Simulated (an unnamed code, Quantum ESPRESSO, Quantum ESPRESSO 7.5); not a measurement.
# Y2COF MXene, 1 layer: capacitance across a vacuum gap

Wanted: the capacitance of Y2COF MXene, 1 layer by the effective screening medium.

Program: Quantum ESPRESSO 7.5. Level of theory: plane-wave DFT, LDA, GBRV ultrasoft pseudopotentials (geometry by the unnamed code with PAW datasets; geometry under PBE). Results are calculated unless marked as measured.

### Step 1. Set-up

The cell holds 5 atoms: 1 F, 2 Y, 1 C and 1 O. Cell: a = 3.478 Å, b = 3.478 Å, c = 21.084 Å, α = 90.0°, β = 90.0°, γ = 120.0°. It derives from Y2COF. Vacuum lies along c.

As a file:

```cif
data_structure
_symmetry_space_group_name_H-M 'P 1'
_symmetry_Int_Tables_number 1
_cell_length_a 3.4778
_cell_length_b 3.4778
_cell_length_c 21.0837
_cell_angle_alpha 90.000
_cell_angle_beta 90.000
_cell_angle_gamma 120.000
_cell_volume 220.84
loop_
_atom_site_label
_atom_site_type_symbol
_atom_site_fract_x
_atom_site_fract_y
_atom_site_fract_z
_atom_site_occupancy
F1 F 0.33333 0.66667 0.37944 1
Y2 Y 0.66667 0.33333 0.43067 1
C3 C 0.00000 0.00000 0.49576 1
Y4 Y 0.33333 0.66667 0.56084 1
O5 O 0.66667 0.33333 0.62056 1
```

This run has no spin polarisation although its electron count is odd. A spin-polarised state was not tried and may lie lower.

### Step 2. Relaxation with the unnamed code

The geometry comes first, from a plane-wave PAW code, so that the later runs on this slab share one structure.

File input.yaml:

```yaml
crystal:
  lattice:
    - [3.47776, 0.0, 0.0]
    - [-1.73888, 3.0118285083, 0.0]
    - [0.0, 0.0, 21.0837308316]
  atoms:
    - { symbol: F, position: [0.3333333333, 0.6666666667, 0.3794394865] }
    - { symbol: "Y", position: [0.6666666667, 0.3333333333, 0.4306724928] }
    - { symbol: C, position: [0.0, 0.0, 0.4957573419] }
    - { symbol: "Y", position: [0.3333333333, 0.6666666667, 0.5608421911] }
    - { symbol: O, position: [0.6666666667, 0.3333333333, 0.6205605135] }
kpoints:
  mp_grid: { grid: [12, 12, 1] }
hamiltonian:
  xc: pbe
scf:
  occupations: { method: fermi_dirac, width: 0.05 }
  convergence: { dr2_threshold: 1.0e-08 }
efield:
  axis: 3
  dipole_correction: true
  ramp_position: 0.97
  ramp_width: 0.04
relax:
  f_tol: 0.01
  cell: { fix: [c, alpha, beta] }
output:
  write_potential: true
  write_density: true
  volumetric_format: npy
```

Command:

```console
dft run input.yaml --threads 4 --pin off --max-ram 8192MiB --backend cpu --events-out ev --progress --plain --runs-dir out
```

Numbers of over 12 decimals in the logs are rounded to 6 here.

The log of the run:

```text
Warning: relax.cell: scf.convergence.dr2_threshold = 1e-8 eV is looser than the 5e-10 eV advised for a relaxation that steers and ends on the stress (1e-10 eV for each atom of the cell: 5). What an SCF threshold leaves in a stress goes as its square root, and in the free energy as the threshold itself, and one threshold admits the most on a small cell: [figures from the program's tests cut] Set scf.convergence.dr2_threshold to 5e-10 eV or tighter. The threshold is an SCF's pass mark: one that does not reach it within its budget of iterations ends unconverged, or closes short of it on a stop that the run arms, and scf.convergence.dr2_threshold's page says what that costs each kind of run
Engine: dft, aarch64-unknown-linux-gnu
Pseudopotentials: kind: paw
Pseudopotential: F, paw, valence charge 7, recommended cutoff 420 eV (normal), F.paw
Pseudopotential: Y, paw, valence charge 11, recommended cutoff 420 eV (normal), Y.paw
Pseudopotential: C, paw, valence charge 4, recommended cutoff 420 eV (normal), C.paw
Pseudopotential: O, paw, valence charge 6, recommended cutoff 420 eV (normal), O.paw
Functional definition: PBE
  parameter kappa = 0.804
  parameter beta = 0.066725
  exchange = pbe_x(kappa = kappa, mu = beta*pi^2/3)
  correlation = pbe_c(beta = beta)
Crystal: 5 atoms, lattice volume = 220.840 Å³
Basis set: ecut = 420 eV, 4301 PW (Γ), exchange–correlation on 48×48×288 points (8 copies of the dense FFT grid, shifted against one another)
Bands: 25, of which v1, the nominal top of the filled ones, is band 20 counted from 1 (19 counted from 0)
Symmetry: 6 space group operations
Space group: P3m1 (ITA 156), of the structure as read, at distance tolerance 6.0e-5 Å
k-points: 19 of 144 (time reversal used)
Non-local potential: F, projectors of the file, l = 0: 2, l = 1: 2, l = 2: 1
Non-local potential: Y, projectors of the file, l = 0: 3, l = 1: 2, l = 2: 2, l = 3: 1
Non-local potential: C, projectors of the file, l = 0: 2, l = 1: 2, l = 2: 1
Non-local potential: O, projectors of the file, l = 0: 2, l = 1: 2, l = 2: 1
PAW form: soft (Blöchl's): semilocal exchange-correlation on the pseudo side does not see the compensation charge
PAW one-centre angular grid: F, 110 points (default); XC on 64 Gauss nodes
PAW one-centre angular grid: Y, 590 points (default); XC on 64 Gauss nodes
PAW one-centre angular grid: C, 110 points (default); XC on 64 Gauss nodes
PAW one-centre angular grid: O, 110 points (default); XC on 64 Gauss nodes
Initial density: superposition of atomic densities (neutral atoms: chi_scale 0, normalization atom), corrected by the library's trained network
Initial wavefunctions: pseudopotential atomic-orbital guess
Functional: x = pbe(κ = 0.804, μ = 0.219515), c = pbe(β = 0.066725)
SCF iter   1: F=—  HF=-9327.693828 eV  |F-HF|=—  |Δ(HF+E_count)|=         —  Δρ=1.28e-2  dr2=1.49e0  ethr=1.77e-3  p=-0.282 e·Å  D=-2.31e-1 V/Å  ΔV_dip=4.87 eV  dr2_dipole=2.54e-1  V_vac-E_F(+/−)=8.24/3.38 eV  ⟨swp⟩=7.4  Hψ=2562  notcnv=0
efield: sawtooth ramp at fractional position 0.9700 (set: `efield.ramp_position`, or a place that a band, a saddle search or an elastic batch's reference lends), width 0.0400; the density the first Hamiltonian is built on has a dipole p = -0.282 e·Å; the dipole correction subtracts the counter field D = -2.31e-1 V/Å, which shifts the + side's vacuum level by +4.87 eV against the − side's; the planar-averaged density in the ramp window peaks in size at 1.5e-5 e/Å³
preconditioner: auto → LDOS  [metal: Δε(μ)=0.079 eV  Ē_g=14.544 eV  σ=0.050 eV  W_gap=0.37  n_scr=12 (ndim 8)  ℏωp=14.4 eV  f_vac=0.644  D(μ)=4.67/eV (n_scr^D=12)  β→1.0]
SCF iter   2: F=—  HF=-9327.631140 eV  |F-HF|=—  |Δ(HF+E_count)|=   6.27e-2  Δρ=6.60e-3  dr2=2.72e-1  ethr=1.77e-3  p=-0.270 e·Å  D=-2.21e-1 V/Å  ΔV_dip=4.66 eV  dr2_dipole=4.80e-2  V_vac-E_F(+/−)=8.35/3.69 eV  ⟨swp⟩=2.0  Hψ=675  notcnv=0  defer=16
SCF iter   3: F=—  HF=-9327.620830 eV  |F-HF|=—  |Δ(HF+E_count)|=   1.03e-2  Δρ=4.68e-3  dr2=2.07e-1  ethr=6.98e-4  p=-0.277 e·Å  D=-2.27e-1 V/Å  ΔV_dip=4.78 eV  dr2_dipole=3.57e-2  V_vac-E_F(+/−)=8.39/3.61 eV  ⟨swp⟩=2.1  Hψ=506  notcnv=0  defer=18
SCF iter   4: F=—  HF=-9327.610715 eV  |F-HF|=—  |Δ(HF+E_count)|=   1.01e-2  Δρ=7.51e-4  dr2=1.65e-3  ethr=5.31e-4  p=-0.288 e·Å  D=-2.36e-1 V/Å  ΔV_dip=4.98 eV  dr2_dipole=9.09e-5  V_vac-E_F(+/−)=8.52/3.53 eV  ⟨swp⟩=2.3  Hψ=507  notcnv=0  defer=19
SCF iter   5: F=—  HF=-9327.611289 eV  |F-HF|=—  |Δ(HF+E_count)|=   5.74e-4  Δρ=3.88e-4  dr2=6.67e-4  ethr=4.23e-6  p=-0.290 e·Å  D=-2.37e-1 V/Å  ΔV_dip=5.00 eV  dr2_dipole=1.47e-5  V_vac-E_F(+/−)=8.51/3.51 eV  ⟨swp⟩=2.1  Hψ=845  notcnv=0  defer=19
SCF iter   6: F=—  HF=-9327.611315 eV  |F-HF|=—  |Δ(HF+E_count)|=   2.60e-5  Δρ=2.13e-4  dr2=1.46e-4  ethr=1.71e-6  p=-0.288 e·Å  D=-2.36e-1 V/Å  ΔV_dip=4.98 eV  dr2_dipole=4.83e-7  V_vac-E_F(+/−)=8.51/3.53 eV  ⟨swp⟩=2.7  Hψ=733  notcnv=0  defer=19
SCF iter   7: F=—  HF=-9327.611315 eV  |F-HF|=—  |Δ(HF+E_count)|=   1.55e-7  Δρ=8.71e-5  dr2=3.01e-5  ethr=3.74e-7  p=-0.289 e·Å  D=-2.36e-1 V/Å  ΔV_dip=4.98 eV  dr2_dipole=6.53e-7  V_vac-E_F(+/−)=8.51/3.52 eV  ⟨swp⟩=2.2  Hψ=747  notcnv=0  defer=19
SCF iter   8: F=—  HF=-9327.611300 eV  |F-HF|=—  |Δ(HF+E_count)|=   1.56e-5  Δρ=2.98e-5  dr2=4.68e-6  ethr=7.73e-8  p=-0.288 e·Å  D=-2.36e-1 V/Å  ΔV_dip=4.98 eV  dr2_dipole=7.16e-7  V_vac-E_F(+/−)=8.51/3.53 eV  ⟨swp⟩=2.0  Hψ=653  notcnv=0  defer=19
SCF iter   9: F=—  HF=-9327.611420 eV  |F-HF|=—  |Δ(HF+E_count)|=   1.20e-4  Δρ=7.97e-6  dr2=3.13e-7  ethr=1.20e-8  p=-0.288 e·Å  D=-2.36e-1 V/Å  ΔV_dip=4.98 eV  dr2_dipole=3.53e-8  V_vac-E_F(+/−)=8.51/3.53 eV  ⟨swp⟩=2.1  Hψ=624  notcnv=0  defer=19
SCF iter  10: F=—  HF=-9327.611420 eV  |F-HF|=—  |Δ(HF+E_count)|=   2.53e-7  Δρ=2.64e-6  dr2=1.94e-8  ethr=8.01e-10  p=-0.288 e·Å  D=-2.36e-1 V/Å  ΔV_dip=4.98 eV  dr2_dipole=1.13e-9  V_vac-E_F(+/−)=8.51/3.53 eV  ⟨swp⟩=2.1  Hψ=716  notcnv=0  defer=19
SCF iter  11: F=-9327.611420 eV  HF=-9327.611420 eV  |F-HF|=1.61e-8  |Δ(HF+E_count)|=   6.28e-8  Δρ=7.44e-7  dr2=1.85e-9  ethr=2.56e-11  p=-0.288 e·Å  D=-2.36e-1 V/Å  ΔV_dip=4.98 eV  dr2_dipole=3.82e-11  V_vac-E_F(+/−)=8.51/3.53 eV  ⟨swp⟩=9.9  Hψ=3359  notcnv=0
SCF 1 converged in 11 iterations: F = -9327.611420 eV  dr2 = 1.85e-9
  greatest PAW one-centre occupation: 0.993 electrons in one spin orbital (limit 2), on the Y atom at site 3 (counted from 0), in its partial waves of l = 0
[...]
relax step   4: F+E_penalty+E_count = -9329.05869258 eV  Δ(F+E_penalty+E_count) = -8.914e-2 eV  max|allowed force component| = 1.055e-1 eV/Å  Δτ_max = 0.1070 Å  P = +0.101 GPa  Ω = 228.410 Å³  energy of the carried Pulay correction = -5.970e-3 eV  fix = [c, alpha, beta]  reactions: c -0.001 GPa  (11 SCF iters, accepted)
[...]
relax step   5: F+E_penalty+E_count = -9329.05925556 eV  Δ(F+E_penalty+E_count) = -5.630e-4 eV  max|allowed force component| = 6.437e-2 eV/Å  Δτ_max = 0.0149 Å  P = +0.046 GPa  Ω = 229.280 Å³  energy of the carried Pulay correction = -6.643e-3 eV  fix = [c, alpha, beta]  reactions: c +0.062 GPa  (8 SCF iters, accepted)
[...]
relax step   6: F+E_penalty+E_count = -9329.05961427 eV  Δ(F+E_penalty+E_count) = -3.587e-4 eV  max|allowed force component| = 1.773e-2 eV/Å  Δτ_max = 0.0071 Å  P = -0.017 GPa  Ω = 229.247 Å³  energy of the carried Pulay correction = -6.618e-3 eV  fix = [c, alpha, beta]  reactions: c -0.045 GPa  (9 SCF iters, accepted)
[...]
relax step   7: F+E_penalty+E_count = -9329.05964252 eV  Δ(F+E_penalty+E_count) = -2.825e-5 eV  max|allowed force component| = 2.262e-3 eV/Å  Δτ_max = 0.0014 Å  P = -0.013 GPa  Ω = 229.230 Å³  energy of the carried Pulay correction = -6.604e-3 eV  fix = [c, alpha, beta]  reactions: c -0.045 GPa  (6 SCF iters, accepted)
[...]
relax step   8: F+E_penalty+E_count = -9329.06821973 eV  Δ(F+E_penalty+E_count) = -8.577e-3 eV  max|allowed force component| = 2.471e-3 eV/Å  Δτ_max = 0.0000 Å  P = +0.054 GPa  Ω = 229.230 Å³  fix = [c, alpha, beta]  reactions: c -0.002 GPa  stress off target by 8.17e-2 GPa on what of the cell is left free  SCF on the basis re-selected at this cell (its energy is not comparable with the rows above)  (6 SCF iters)
[...]
relax step   9: F+E_penalty+E_count = -9329.06806742 eV  Δ(F+E_penalty+E_count) = +1.523e-4 eV  max|allowed force component| = 1.731e-3 eV/Å  Δτ_max = 0.0022 Å  P = +0.011 GPa  Ω = 229.557 Å³  energy of the carried Pulay correction = -2.502e-4 eV  fix = [c, alpha, beta]  reactions: c +0.000 GPa  (7 SCF iters, accepted)
iter 1 solved again at ethr=9.16e-8 eV; its pass at ethr=3.10e-3 eV (dr2=3.57e-5 eV) is discarded
SCF iter   1: F=—  HF=-9329.068115 eV  |F-HF|=—  |Δ(HF+E_count)|=         —  Δρ=1.16e-5  dr2=2.08e-8  ethr=9.16e-8  p=-0.090 e·Å  D=-7.11e-2 V/Å  ΔV_dip=1.50 eV  dr2_dipole=3.12e-11  V_vac-E_F(+/−)=5.98/4.48 eV  ⟨swp⟩=4.1  Hψ=3966  notcnv=0
efield: sawtooth ramp at fractional position 0.9700 (set: `efield.ramp_position`, or a place that a band, a saddle search or an elastic batch's reference lends), width 0.0400; the density the first Hamiltonian is built on has a dipole p = -0.090 e·Å; the dipole correction subtracts the counter field D = -7.11e-2 V/Å, which shifts the + side's vacuum level by +1.50 eV against the − side's; the planar-averaged density in the ramp window peaks in size at 1.6e-6 e/Å³
SCF iter   2: F=—  HF=-9329.068296 eV  |F-HF|=—  |Δ(HF+E_count)|=   1.81e-4  Δρ=3.71e-6  dr2=1.83e-8  ethr=5.34e-11  p=-0.090 e·Å  D=-7.11e-2 V/Å  ΔV_dip=1.50 eV  dr2_dipole=2.32e-10  V_vac-E_F(+/−)=5.98/4.48 eV  ⟨swp⟩=3.3  Hψ=1089  notcnv=0
SCF iter   3: F=-9329.068296 eV  HF=-9329.068295 eV  |F-HF|=1.17e-6  |Δ(HF+E_count)|=   1.16e-6  Δρ=1.04e-6  dr2=1.48e-9  ethr=2.56e-11  p=-0.090 e·Å  D=-7.11e-2 V/Å  ΔV_dip=1.50 eV  dr2_dipole=1.01e-10  V_vac-E_F(+/−)=5.98/4.48 eV  ⟨swp⟩=10.4  Hψ=3705  notcnv=0
SCF 10 converged in 3 iterations: F = -9329.068296 eV  dr2 = 1.48e-9
relax step  10: F+E_penalty+E_count = -9329.06829582 eV  Δ(F+E_penalty+E_count) = -2.284e-4 eV  max|allowed force component| = 1.712e-3 eV/Å  Δτ_max = 0.0000 Å  P = +0.012 GPa  Ω = 229.557 Å³  fix = [c, alpha, beta]  reactions: c +0.000 GPa  stress off target by 1.73e-2 GPa on what of the cell is left free  SCF on the basis re-selected at this cell (its energy is not comparable with the rows above)  (3 SCF iters)
basis re-selected at this cell: Δ(F+E_penalty+E_count) = -2.284e-4 eV, ΔP = +0.001 GPa vs the last step (what re-selecting the basis moved, of the pressure what is left beyond the Pulay correction that the steps carried, after the strain that the cell walked since its last selection, with what the two solves' SCF thresholds leave and, on support functions, any second-order correction that the steps lacked; it is no m [...]
WARN: The output density's exchange-correlation potential varies sharply where the density is thin. Do not read a vacuum level from v_tot or v_xc, or from such a field of the output density. On a cell that repeats whose density bears no net charge and no dipole along the vacuum's axis use v_es (v_loc + v_h of the components); under efield.dipole_correction with no amplitude use v_es + v_field, which holds any externa [...]
SCF converged after 3 iterations
Free energy (F): -9329.068296 eV
Harris-Foulkes:  -9329.068295 eV  (|F-HF|=1.17e-6)
Internal energy: -9329.032742 eV  (E = F + TS)
E sigma→0 (E₀):  -9329.050519 eV
Entropy (-TS):   -0.035554 eV (-7.111 meV/atom)
Fermi energy:    -0.410737 eV
Dipole field:    D = -0.071133 V/Å  (p = -0.090240 e·Å, saw-weighted, corrected)
Work function:   Φ+ = 5.9802 eV   Φ− = 4.4804 eV
Levels:          The Fermi level and band energies are counted from a zero that moves with the ramp; work functions are not
--- Per-component energies (eV) ---
  E_band       = -578.326870
  E_kinetic    = 1078.879026
  E_local      = -22773.285693  (includes V_loc(G=0)·N_el)
  E_nonlocal   = 247.538228
  E_hartree    = 10868.955045
  E_xc         = -550.080252
  E_vxc        = -656.310964  (∫ρ·V_xc dr)
  E_paw        = -6107.374110  (= ΣΔE_a)
  E_vpaw       = -213.432511  (= ΣTr[D̂ρ^β])
  E_aug_tail   = 0.004512  (compensation charges beyond the density's cutoff)
  E_efield     = 0.003210  (sawtooth field / dipole correction)
  E_vefield    = 0.371715  (∫n·V_field dr)
  E_ewald      = 7906.327292
  E_smearing   = -0.035554  (= −TS)
  E_closure    = -0.000000  (closes the sum)
  Σ components = -9329.068296   (vs F -9329.068296, Δ=0.00e0)
--- Forces (eV/Å), atoms counted from 1 ---
  atom   1  F      0.00000000     0.00000000     0.00034970
  atom   2  Y      0.00000000    -0.00000000    -0.00038756
  atom   3  C      0.00000000    -0.00000000    -0.00022695
  atom   4  Y     -0.00000000    -0.00000000    -0.00145220
  atom   5  O      0.00000000     0.00000000     0.00171053
  max |Σ_I F_I| component: 6.48e-6 eV/Å
--- Stress (GPa, compression-positive) ---
        0.017264      -0.000000       0.000000
        0.000000       0.017264       0.000000
        0.000000       0.000000       0.000382
  P = ⅓ Tr σ = 0.0116 GPa (0.116 kbar)
--- Band table (eV; the first three rows and the last of 19) ---
  k-point 0: bands = [... 16 lower, -2.8224, -1.2266, -0.0451, -0.0451, 2.6344, 3.5596, 3.5596, 3.6975, ... 1 higher]
  k-point 1: bands = [... 16 lower, -2.7377, -1.1620, -0.2494, -0.0821, 2.7130, 3.4689, 3.6554, 3.7468, ... 1 higher]
  k-point 2: bands = [... 16 lower, -2.5877, -1.1326, -0.5883, -0.1717, 2.7431, 3.4344, 3.7984, 3.9340, ... 1 higher]
  k-point 18: bands = [... 16 lower, -2.3839, -1.7744, -0.9675, -0.7588, 3.1900, 3.9481, 4.2710, 4.6101, ... 1 higher]
--- Relaxed structure (8 steps of the walk, 8 accepted, 2 SCFs on fresh bases) ---
  F+E_penalty+E_count = -9329.06829582 eV   max|allowed force component| = 1.712e-3 eV/Å   (the final SCF, on the basis selected at the relaxed cell)
  cell:  # Å, volume = 229.5569 Å³
    - [3.545734, 0, 0]
    - [-1.772867, 3.070696, 0]
    - [0, 0, 21.0837308316]
  atoms:
    - { symbol: F, position: [0.333333, 0.666667, 0.372900] }
    - { symbol: Y, position: [0.666667, 0.333333, 0.429574] }
    - { symbol: C, position: [0, 0, 0.492527] }
    - { symbol: Y, position: [0.333333, 0.666667, 0.578845] }
    - { symbol: O, position: [0.666667, 0.333333, 0.613426] }
```

The job ended after 23 s (4 threads of Arm Neoverse V2, shared host; peak memory 0.54 GiB).

Relaxation path:

```tsv
step	energy less that of the first step (eV)	largest force component (eV/Å)	pressure (GPa)	volume (Å³)
1	0.0000	5.2326	2.30	220.84
2	-1.0972	2.6694	1.25	223.37
3	-1.3581	1.1627	1.73	224.96
4	-1.4473	0.1055	0.10	228.41
5	-1.4478	0.0644	0.05	229.28
6	-1.4482	0.0177	-0.02	229.25
7	-1.4482	0.0023	-0.01	229.23
8*	-1.4568	0.0025	0.05	229.23
9	-1.4566	0.0017	0.01	229.56
10*	-1.4569	0.0017	0.01	229.56
```

Relaxation steps marked * repeat the geometry before them on a plane-wave basis chosen anew for their cell, so energy and pressure can jump there.

Forces are held to the 6 operations that the run works with; a distortion that breaks them can't arise in this run.

```tsv
cell as run	before	after	change
a (Å)	3.478	3.546	+2.0 %
b (Å)	3.478	3.546	+2.0 %
```

The atoms that moved most (Å, along periodic axes as changes of fractional coordinates times the final cell, across vacuum about the mean position):

```tsv
atom	dx	dy	dz	length
Y4	0.000	0.000	0.380	0.380
O5	0.000	0.000	-0.150	0.150
F1	0.000	0.000	-0.138	0.138
C3	0.000	0.000	-0.068	0.068
Y2	0.000	0.000	-0.023	0.023
```

The relaxed structure:

```cif
data_structure
_symmetry_space_group_name_H-M 'P 1'
_symmetry_Int_Tables_number 1
_cell_length_a 3.5457
_cell_length_b 3.5457
_cell_length_c 21.0837
_cell_angle_alpha 90.000
_cell_angle_beta 90.000
_cell_angle_gamma 120.000
_cell_volume 229.56
loop_
_atom_site_label
_atom_site_type_symbol
_atom_site_fract_x
_atom_site_fract_y
_atom_site_fract_z
_atom_site_occupancy
F1 F 0.33333 0.66667 0.37290 1
Y2 Y 0.66667 0.33333 0.42957 1
C3 C 0.00000 0.00000 0.49253 1
Y4 Y 0.33333 0.66667 0.57884 1
O5 O 0.66667 0.33333 0.61343 1
```

Numbers from this step:

* free energy: -9329.0683 eV
* energy at zero smearing: -9329.0505 eV
* smearing term TS: 0.03555 eV
* Fermi energy: -0.4107 eV
* symmetry operations: 6
* work function of the upper face: 5.980 eV
* work function of the lower face: 4.480 eV
* dipole along the normal: -0.09024 e·Å

(Part 1 of 5 ends here.)

[Logs are printed without paths, hosts, clocks, repeated set-up lines and the standing remarks that a program may print on its own settings, such as how far it seeks lower states.]

[Hosts, paths, dates, database ids (printed as entryN), source tags and the programs' standing remarks are cut or masked in the printed files.]

[Maps of the electrostatic potential energy from the unnamed code leave out the sawtooth potential of an applied field or a dipole correction, so their vacuum need not be flat; planar profiles and work functions include it.]
